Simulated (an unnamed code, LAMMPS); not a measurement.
# Liquid mixture of dimethyl sulfoxide and formic acid at 300 K (235 atoms): cheaper and dearer calculations compared, part 3 of 4

One fixed geometry of liquid mixture of dimethyl sulfoxide and formic acid at 300 K (235 atoms) is solved on a ladder of settings. A setting counts as converged where the r.m.s. difference of forces stays under 1 % of the r.m.s. force.

unnamed code; Kohn-Sham DFT, PBE+D3(BJ), PAW (set soft_2), plane waves.

The cell: 47 C, 20 S, 34 O and 134 H. The network of contacts between molecules at the start is that of the classical potential that made the cell. The density was typed from a rule of thumb and may lie off the real one at this temperature. Only the Γ point is sampled in the main run, in a cell whose shortest periodic width is 14 Å.

So far. Step 8 (Functional RPBE+D3(BJ)): Forces differ from the reference by 75 meV/Å r.m.s., 9.4 % of their size; the pressure by +0.11 GPa and the gap by +0.075 eV. Step 9 (Spin polarised): Forces differ from the reference by 0.016 meV/Å r.m.s., 0.002 % of their size. The run ended on the unpolarised solution; from a start without moments that doesn't show that none is preferred.

## 10. Charge -1 (smearing 0.025 eV, spin polarised)

One electron is added with the atoms held, which probes the frontier levels; spin is allowed. Besides, the occupations change to fermi-dirac smearing of 0.025 eV.

input.yaml reads:

```yaml
crystal:
  lattice:
    - [14.08936, 0.0, 0.0]
    - [0.0, 14.08936, 0.0]
    - [0.0, 0.0, 14.08936]
  atoms:
    [... the 235 atom lines of step 3 ...]
total_charge: -1
kpoints:
  mp_grid: { grid: [1, 1, 1] }
hamiltonian:
  xc: pbe
  dispersion: d3bj
scf:
  occupations: { method: fermi_dirac, width: 0.025 }
  lower_state_search: "off"
output:
  forces: true
  stress: true
  populations: true
  dos:
    method: { smearing: { sigma: 0.1 } }
    de: 0.1
    projected: { site_lists: { C: [C], H: [H], O: [O], S: [S] } }
  eigenvalues: true
  write_density: true
  write_potential: true
  volumetric_format: npy
magnetization:
  spin_polarized: true
```

On the command line:

```
dft run input.yaml --threads 8 --pin off --max-ram 15872MiB --backend cpu --events-out ev --progress --plain --runs-dir out
```

Numbers of over 12 decimals in the logs are rounded to 6 here.

The program printed:

```text
[...]
Crystal: 235 atoms, lattice volume = 2796.880 Å³
Basis set: ecut = 420 eV, 54795 PW (Γ), exchange–correlation on 192×192×192 points (8 copies of the dense FFT grid, shifted against one another)
Bands: 559, of which v1, the nominal top of the filled ones, is band 324 counted from 1 (323 counted from 0)
Symmetry: 1 space group operations
[...]
k-points: 1
[...]
SCF iter   1: F=—  HF=-51387.404365 eV  |F-HF|=—  |Δ(HF+E_count)|=         —  Δρ=5.59e-2 (↑5.59e-2 ↓5.59e-2)  dr2=4.22e2  dr2_m=0.00e0  M=0.000 μB ∫|m|=0.000 μB  β_m=0.30  ethr=3.10e-3  ⟨swp⟩=6.0  Hψ=2662  notcnv=0  defer=73
[...]
SCF iter   3: F=—  HF=-51258.090171 eV  |F-HF|=—  |Δ(HF+E_count)|=    3.49e1  Δρ=1.13e-2 (↑1.13e-2 ↓1.13e-2)  dr2=1.23e1  dr2_m=0.00e0  M=0.000 μB ∫|m|=0.000 μB  β_m=0.58  ethr=3.10e-3  ⟨swp⟩=3.0  Hψ=1023  notcnv=0  defer=201
[...]
SCF iter  38: F=-51255.563286 eV  HF=-51255.563286 eV  |F-HF|=1.19e-8  |Δ(HF+E_count)|=  6.26e-10  Δρ=4.26e-7 (↑4.26e-7 ↓1.16e-7)  dr2=1.46e-8  dr2_m=1.21e-9  M=0.985 μB ∫|m|=1.051 μB  β_m=0.49  ethr=6.15e-12  ⟨swp⟩=5.5  Hψ=4252  notcnv=0
SCF iter  39: F=-51255.563286 eV  HF=-51255.563286 eV  |F-HF|=1.30e-9  |Δ(HF+E_count)|=  7.28e-11  Δρ=1.47e-7 (↑1.47e-7 ↓5.55e-8)  dr2=1.59e-9  dr2_m=1.56e-10  M=0.985 μB ∫|m|=1.051 μB  ethr=2.26e-12  ⟨swp⟩=6.0  Hψ=4573  notcnv=0
SCF 1 converged in 39 iterations: F = -51255.563286 eV  dr2 = 1.59e-9
[...]
SCF converged after 39 iterations
Magnetization: 0.9853 μB (323.9927 up, 323.0073 down)
Absolute magnetization: 1.0536 μB (∫|ρ↑−ρ↓|, with the PAW one-centre terms)
[...]
Per-site moments (μB) at R_I (Å): [(0.00015935, 0.446232), (0.000539479, 0.635721), (0.000149961, 0.432049), (0.00045281, 0.635721), (5.1604745929195415e-5, [...]
Free energy (F): -51255.563286 eV
[...]
Internal energy: -51255.514492 eV  (E = F + TS)
E sigma→0 (E₀):  -51255.538889 eV
Entropy (-TS):   -0.048794 eV (-0.208 meV/atom)
Fermi energy:    3.745177 eV
[...]
Σ components = -51255.563286   (vs F -51255.563286, Δ=0.00e0)
--- Forces (eV/Å), atoms counted from 1 ---
  atom   1  C      0.40141489     0.01403805    -0.93231818
  atom   2  S      0.50576163     0.19155704    -0.86699860
  atom   3  C      0.85844301    -2.55347712     0.87198688
  atom   4  O     -0.64873433     0.14760660     0.88335413
[...]
atom 235  H     -0.20603276    -0.07708349    -0.18778072
  max |Σ_I F_I| component: 3.92e-5 eV/Å
--- Stress (GPa, compression-positive) ---
        0.446552       0.031257      -0.112732
        0.031257       0.433981      -0.449290
       -0.112732      -0.449290       1.024205
  P = ⅓ Tr σ = 0.6349 GPa (6.349 kbar)
--- Band table (eV) ---
[...]
--- Löwdin populations: 235 sites ---
  site symbol       q [e]    m [muB]
     0      C      4.5706     0.0010
     1      S      4.8727     0.0023
     2      C      4.5709     0.0011
[...]
234      H      0.8417    -0.0042
  spilling = 0.017425 (of n_electrons = 647.000000)
```

Elapsed: 95 s, on 8 threads of Intel Xeon Platinum 8488C (Sapphire Rapids), shared host; peak memory 7.3 GiB.

Keys that differ from the reference: magnetization.spin_polarized = true, scf.lower_state_search = "off", scf.occupations.method = "fermi_dirac", scf.occupations.width = 0.025 and total_charge = -1.

Forces differ from the reference by 141 meV/Å r.m.s., 18 % of their size. It took 95 s and 39 cycles; the reference's time can't be set against it, since the two runs asked for unlike analyses. The charged cell sits on a uniform background, and 3 levels, counted over both spins, are partly filled, with a moment of 0.99 μB; smearing, self-interaction or a start without moments can each leave the charge so.

Read from the output:

```yaml
free_energy: -51255.5633 eV
free_energy_per_atom: -218.1088 eV/atom
scf_cycles: 39
pressure: 0.6349 GPa
r_m_s_force_component: 0.7755 eV/Å
longest_force: 4.347 eV/Å
fermi_energy: 3.745 eV
levels_partly_filled_by_over_2_per_cent: 3
total_moment: 0.9853 μB
absolute_moment: 1.054 μB
spilling_of_the_projection: 0.01742
```

Length of the force by element and coordination:

```csv
element,coordination,atoms,mean length of the force (eV/Å),spread,least,most
C,all,47,1.68,0.770,0.370,4.35
C,3,7,2.01,0.644,1.05,2.96
C,4,40,1.62,0.775,0.370,4.35
H,all,134,0.888,0.536,0.162,3.61
O,all,34,1.15,0.681,0.223,3.67
O,1,27,1.12,0.702,0.223,3.67
O,2,7,1.27,0.580,0.451,2.13
S,all,20,1.56,0.706,0.699,3.42
```

Löwdin charges by element and coordination (they lack the spilled electrons, 0.048 e an atom on average):

```csv
element,coordination,atoms,mean charge (e),spread,least,most
C,all,47,-0.440,0.356,-0.642,0.462
C,3,7,0.409,0.0414,0.341,0.462
C,4,40,-0.589,0.0215,-0.642,-0.555
H,all,134,0.217,0.0434,0.153,0.405
O,all,34,-0.638,0.166,-0.795,-0.400
O,1,27,-0.687,0.151,-0.795,-0.406
O,2,7,-0.448,0.0257,-0.478,-0.400
S,all,20,1.18,0.0323,1.13,1.23
```

States in the cell by windows of 1 eV, zero at the Fermi level; the larger projections on atomic orbitals stand beside the total:

```csv
from (eV),to (eV),total up,total down,C p,O p,H s,S p,C s
-18,-17,0.0,0.0,0.0,0.0,0.0,0.0,0.0
-17,-16,17.9,17.9,0.3,0.1,12.0,3.6,19.1
-16,-15,2.1,2.1,0.0,0.0,1.4,0.4,2.2
-15,-14,7.3,7.1,2.0,5.3,3.0,0.1,2.6
-14,-13,19.7,19.9,7.1,2.7,8.0,1.2,6.1
-13,-12,0.0,0.0,0.0,0.0,0.0,0.0,0.0
-12,-11,1.4,1.4,0.6,1.3,0.4,0.0,0.1
-11,-10,41.2,41.0,33.7,15.6,16.4,10.8,0.8
-10,-9,46.1,45.8,37.8,19.3,16.5,12.6,0.6
-9,-8,42.8,43.1,37.8,17.2,20.3,7.0,0.2
-8,-7,35.6,35.8,18.5,22.9,13.4,12.7,0.2
-7,-6,5.1,4.6,0.6,8.1,0.3,0.4,0.0
-6,-5,24.7,25.2,7.7,38.1,1.5,0.4,0.8
-5,-4,23.9,24.0,3.9,29.9,2.1,7.6,0.6
-4,-3,1.1,1.1,0.2,1.2,0.1,0.4,0.0
-3,-1,0.0,0.0,0.0,0.0,0.0,0.0,0.0
-1,0,1.4,0.1,0.6,0.4,0.1,0.1,0.0
0,1,32.3,33.3,13.2,8.8,8.1,16.8,4.7
1,2,32.1,32.3,11.5,4.4,10.5,14.4,4.3
2,3,31.4,31.4,12.4,2.5,15.0,6.0,3.3
3,4,33.6,33.6,10.6,1.6,18.5,3.1,3.1
4,5,37.2,37.2,10.7,1.5,19.2,2.5,3.1
```

Between -26 and -18 eV lie 100 more states.

The levels nearest the highest filled one (over half full), pooled over k-points and spins:

```
level less the highest filled one (eV)  occupation
                               -0.0935           1
                               -0.0922           1
                               -0.0602           1
                               -0.0589           1
                               -0.0025           1
                                     0           1
                                  3.99       0.444
                                  4.00       0.339
                                  4.02       0.196
                                  4.09       0.012
                                  4.11       0.005
                                  4.13       0.002
```

Spin density in the ac plane at fractional y = 0.261, with atoms of C and H and O and S within 0.2 Å of it.

Ten even steps from '0' (-0.13 × 1e-2 e/Å³) to '9' (3.54 × 1e-2 e/Å³), each cell a mean:
```
00000000000000000000000000000000000000000
00000000000000000000000000000000000000000
00000000000000000000000000000000000000000
00000000000000000000000000000000000000000
01100000000000000000000000000000000000000
01100000000000000000000000000000000000000
00000000000000000000000000000000000000000
00000000000000000000000000000000000000000
00000000000000000000000000000000000000000
00023011000000000000000000000000000000000
00059571000000000000000000000000000000000
00000010000000000000000000000000000000000
00000000000000000000000000000000000000000
00000000000000000000000000000000000000000
00000000000000000000000000000000000011000
00000000000000000000000000000000000000000
10000000000000000000000000000000000000111
00000000000000000000000000000000000000001
00000000000000000000000000000000000000000
00000000000000000000000000000000000000000
00000000000000000000000000000000000000000
00000000000000000000000000000000000000000
00000000000000000000000000000000000000000
00000000000000000000000000000000000000000
```
Columns run along a (14.1 Å), rows up along c (14.1 Å). Atoms in or near the plane, at fractional coordinates: C at (0.87, 0.62), H at (0.95, 0.63), H at (0.92, 0.16), O at (0.41, 0.55), S at (0.79, 0.99), H at (0.56, 0.79), H at (0.44, 0.73), C at (0.22, 0.26), H at (0.23, 0.34), H at (0.59, 0.14), O at (0.12, 0.55).

Electrostatic potential energy in the ac plane at fractional y = 0.261, with atoms of C and H and O and S within 0.2 Å of it. With pseudopotentials it is smooth inside the atoms' cores, unlike the true potential.

Ten even steps from '0' (-31 eV) to '9' (6 eV), each cell a mean:
```
99999999999998899999999998766640001789999
99999999999999999999999997310376557899999
99999999999999999999999998864688999999999
99999999999999999999998889998999999999999
99999999999999999988784179999999999999999
99999999999999999845556689999999999999999
99999999999999999723778999999999999999999
99999999999999999999999999999999987667888
99999999999999999999999999999999985001525
99985479999999984479999999999889986102768
99940008999999940008999999997579998778999
99974369999999984369999999998789999999999
99998899999999999999999999999999999999999
99999999999999999999999999989999999866899
99999999977899999999999867547899999400289
99999998821799999999999622001579999731367
89999997312799999999999886334369999986557
99999985000468999999889998888999999988888
99999988545548999998467788999999999888889
99999999999889999998776446999999999885269
99999999999999999999998612899999999996479
99999999999999999999999988999999999999999
99999999999999999999999999999986457899999
99999999999998899999999999998840001689999
```
Columns run along a (14.1 Å; values clipped at the 3rd and 97th percentile), rows up along c (14.1 Å). Atoms in or near the plane, at fractional coordinates: C at (0.87, 0.62), H at (0.95, 0.63), H at (0.92, 0.16), O at (0.41, 0.55), S at (0.79, 0.99), H at (0.56, 0.79), H at (0.44, 0.73), C at (0.22, 0.26), H at (0.23, 0.34), H at (0.59, 0.14), O at (0.12, 0.55).

## 11. Support functions low

With localised support functions most steps grow linearly with size, though the diagonalisation grows faster unless the density matrix is cut; this run measures error and cost at this size.

This step: Kohn-Sham DFT, PBE+D3(BJ), PAW (set soft_2), localised support functions (low) (unnamed code).

input.yaml, the sections that differ from step 10:

```yaml
scf:
  occupations: { method: fixed }
  eigensolver: { kind: { support_functions: { accuracy: low } } }
  mixing: { beta: 0.4 }
  max_iter: 150
output:
  forces: true
  stress: true
  populations: true
  dos:
    method: { smearing: { sigma: 0.08 } }
    de: 0.1
    projected: { site_lists: { C: [C], H: [H], O: [O], S: [S] } }
  eigenvalues: true
# crystal, kpoints, hamiltonian: as in step 10
# total_charge: removed
# magnetization: removed
```

The program printed:

```text
[...]
Crystal: 235 atoms, lattice volume = 2796.880 Å³
Basis set: ecut = 420 eV, 54795 PW (Γ), exchange–correlation on 240×240×240 points (8 copies of the dense FFT grid, shifted against one another)
Bands: 388, of which v1, the nominal top of the filled ones, is band 323 counted from 1 (322 counted from 0)
Symmetry: 1 space group operations
k-points: 1
[...]
SCF iter   1: F=—  HF=-51321.646025 eV  |F-HF|=—  |Δ(HF+E_count)|=         —  Δρ=1.13e-1  dr2=4.29e2  ethr=1.00e-1
[...]
SCF iter  12: F=—  HF=-51259.926207 eV  |F-HF|=—  |Δ(HF+E_count)|=   5.03e-3  Δρ=4.99e-5  dr2=8.85e-5  ethr=4.53e-8  κ⁻¹=5.5e-6(r=7)
SCF iter  13: F=-51259.927978 eV  HF=-51259.927981 eV  |F-HF|=2.42e-6  |Δ(HF+E_count)|=   1.77e-3  Δρ=1.70e-5  dr2=2.06e-5  ethr=1.37e-8
SCF 1 converged in 13 iterations: F = -51259.951595 eV  dr2 = 2.06e-5
[...]
SCF converged after 13 iterations
[...]
Free energy (F): -51259.951595 eV
[...]
Internal energy: -51259.951595 eV  (E = F + TS)
E sigma→0 (E₀):  -51259.951595 eV
Fermi energy:    -0.182001 eV
[...]
Σ components = -51259.951595   (vs F -51259.951595, Δ=0.00e0)
--- Forces (eV/Å), atoms counted from 1 ---
  atom   1  C      0.40487094     0.00775907    -0.92199379
  atom   2  S      0.50464045     0.14527357    -0.92872916
  atom   3  C      0.85015643    -2.55253304     0.86880665
  atom   4  O     -0.65383389     0.19098576     0.94150677
[...]
atom 235  H     -0.28580917    -0.07929437    -0.20823294
  max |Σ_I F_I| component: 2.93e-3 eV/Å
--- Stress (GPa, compression-positive) ---
        0.356141      -0.001134      -0.155620
       -0.001134       0.228277      -0.458903
       -0.155619      -0.458903       0.866704
  P = ⅓ Tr σ = 0.4837 GPa (4.837 kbar)
--- Band table (eV) ---
[...]
--- Löwdin populations: 235 sites ---
  site symbol       q [e]
     0      C      4.5689
     1      S      4.8736
     2      C      4.5686
[...]
234      H      0.8249
  spilling = 0.017347 (of n_electrons = 646.000000)
[...]
```

The job ended after 1.7 min (8 threads; peak memory 6.4 GiB).

Keys that differ from the reference: support_functions.accuracy = "low", scf.max_iter = 150 and scf.mixing.beta = 0.4.

Forces differ from the reference by 6.2 meV/Å r.m.s., 0.78 % of their size, within a tolerance of 1 %; the energy by -3.7 meV/atom and the pressure by -0.036 GPa. It took 1.7 min and 13 cycles; the reference's time can't be set against it, since the two runs asked for unlike analyses.

## 12. A run with a doubtful setting

A doubtful change is made on purpose, to see how the program answers.

This step: Kohn-Sham DFT, PBE+D3(BJ), PAW (set soft_2), plane waves (unnamed code).

input.yaml, the sections that differ from step 11:

```yaml
scf:
  occupations: { method: fixed }
  max_iter: 60
output:
  forces: true
basis:
  ecutwfc: "50 eV"
# crystal, kpoints, hamiltonian: as in step 11
```

The program printed:

```text
Warning: basis.ecutwfc = 50 eV is below the records' recommended 420 eV, and the density's cutoff is lower with it unless basis.ecutrho_ratio is high enough to keep the records' density cutoff: compare with a run at a higher cutoff
[...]
Crystal: 235 atoms, lattice volume = 2796.880 Å³
Basis set: ecut = 50 eV, 2205 PW (Γ), exchange–correlation on 72×72×72 points (8 copies of the dense FFT grid, shifted against one another)
Bands: 558, of which v1, the nominal top of the filled ones, is band 323 counted from 1 (322 counted from 0)
Symmetry: 1 space group operations
[...]
k-points: 1
[...]
SCF iter   1: F=—  HF=-48104.770732 eV  |F-HF|=—  |Δ(HF+E_count)|=         —  Δρ=3.82e-1  dr2=4.75e3  ethr=1.77e-3  ⟨swp⟩=1.0  Hψ=2205  notcnv=0
[...]
SCF iter   5: F=—  HF=-45607.663709 eV  |F-HF|=—  |Δ(HF+E_count)|=    6.99e0  Δρ=9.57e-3  dr2=3.90e0  ethr=1.77e-3  ⟨swp⟩=3.0  Hψ=660  notcnv=0  defer=98
automatic band count: iteration 5 solves 423 bands in place of 558: the levels show a gap, and the empty bands left out lie too high to hold charge; the band table lists the bands solved (type scf.n_extra_bands for more)
SCF iter   6: F=—  HF=-45606.682262 eV  |F-HF|=—  |Δ(HF+E_count)|=   9.81e-1  Δρ=1.80e-3  dr2=2.51e-1  ethr=6.04e-4  ⟨swp⟩=4.0  Hψ=550  notcnv=0  defer=98
[...]
SCF iter  17: F=-45607.334498 eV  HF=-45607.334498 eV  |F-HF|=1.18e-7  |Δ(HF+E_count)|=   1.25e-5  Δρ=1.70e-6  dr2=1.86e-7  ethr=1.55e-10  ⟨swp⟩=3.0  Hψ=1635  notcnv=0
SCF 1 converged in 17 iterations: F = -45607.334498 eV  dr2 = 1.86e-7
[...]
SCF converged after 17 iterations
Free energy (F): -45607.334498 eV
[...]
Internal energy: -45607.334498 eV  (E = F + TS)
E sigma→0 (E₀):  -45607.334498 eV
Fermi energy:    2.821176 eV
[...]
--- Forces (eV/Å), atoms counted from 1 ---
  atom   1  C      5.02279800     3.99086915    -5.51326974
  atom   2  S    -18.43197240    25.89745467    37.14063758
  atom   3  C      8.48119203    -4.87879424     3.58060397
  atom   4  O     21.86299994   -23.30714695   -36.73581342
  atom   5  H     -8.46367265     6.39389762    12.11550080
  atom   6  H     -8.46722303    -6.87097497    -9.07594234
  atom   7  H     10.88320698    -6.62846309     3.60492221
  atom   8  H     -4.66413209   -12.47204461    -9.13740949
  atom   9  H     -9.64895111     0.83881725    14.03027826
  atom  10  H      3.29548703    16.23534498    -9.15108056
  atom  11  C     -0.90471417    -6.02190536     5.73951160
  atom  12  S    -49.53489436    35.13031484    -0.38901772
  atom  13  C      4.33781070   -14.84352481    -3.40145011
  atom  14  O     45.18872575   -40.98508396     2.27353216
[...]
atom 234  H      1.11897076    -5.05431135    35.28692197
  atom 235  H     -1.34990340     2.62096541   -16.92322484
  max |Σ_I F_I| component: 1.36e-1 eV/Å
```

It took 6.9 s on 8 threads; peak memory 0.94 GiB; 40 s of CPU time.

The program notes that the cutoff lies under the one recommended for these potentials.

The SCF closed, but on a changed input, so its numbers are not taken as the system's.

The fault in the input: a cutoff far too low (basis.ecutwfc = "50 eV"). The fix is to take out basis.ecutwfc.

Against the plane-wave single point:

- r.m.s. difference of force components: 21670 meV/Å
- longest difference of force vectors: 119800 meV/Å
- force difference over r.m.s. force: 2723 %

## 13. All settings compared

Differences are against the plane-wave reference (Kohn-Sham DFT, PBE+D3(BJ), PAW (set soft_2), plane waves), whose r.m.s. force component is 0.796 eV/Å. Energies are set beside the reference only for runs with its functional, potentials and electron count. Times are for 8 threads of Intel Xeon Platinum 8488C (Sapphire Rapids), shared host. The reference's time includes ELF and grids, which some other runs skip.

| run | Δ force, r.m.s. (meV/Å) | share of r.m.s. force (%) | Δ energy (meV/atom) | Δ pressure (GPa) | Δ gap (eV) | cycles | time | host memory (GiB) |
| --- | --- | --- | --- | --- | --- | --- | --- | --- |
| reference | - | - | - | - | - | 11 | 22 s | 4.2 |
| functional revPBE+D3(BJ) | 64.4 | 8.09 | - | 0.286 | 0.0617 | 11 | 22 s | 4.2 |
| support functions medium | 6.07 | 0.763 | -3.74 | -0.0355 | 4.0e-4 | 15 | 1.9 min | 6.6 |
| k-mesh 2×2×2 | 0.302 | 0.0379 | 0.0625 | -4.0e-4 | -0.0083 | 11 | 3.5 min | 12 |
| functional PBEsol+D3(BJ) | 133 | 16.8 | - | -0.517 | -0.0529 | 11 | 22 s | 4.2 |
| functional RPBE+D3(BJ) | 75.1 | 9.44 | - | 0.113 | 0.0751 | 11 | 22 s | 4.2 |
| spin polarised § | 0.016 | 0.002 | 0 | 0 | 0 | 14 | 27 s | 4.8 |
| charge -1 (smearing 0.025 eV, spin polarised) | 141 | 17.8 | - | - | - | 39 | 95 s | 7.3 |
| support functions low | 6.22 | 0.782 | -3.74 | -0.0356 | 8.0e-4 | 13 | 1.7 min | 6.4 |

§ No starting moments were typed, so this run doesn't test for magnetism.

(Continued in part 4 of 4.)

[Logs are printed without paths, hosts, clocks, repeated set-up lines and the standing remarks that a program may print on its own settings, such as how far it seeks lower states.]

[Hosts, paths, dates, database ids (printed as entryN), source tags and the programs' standing remarks are cut or masked in the printed files.]
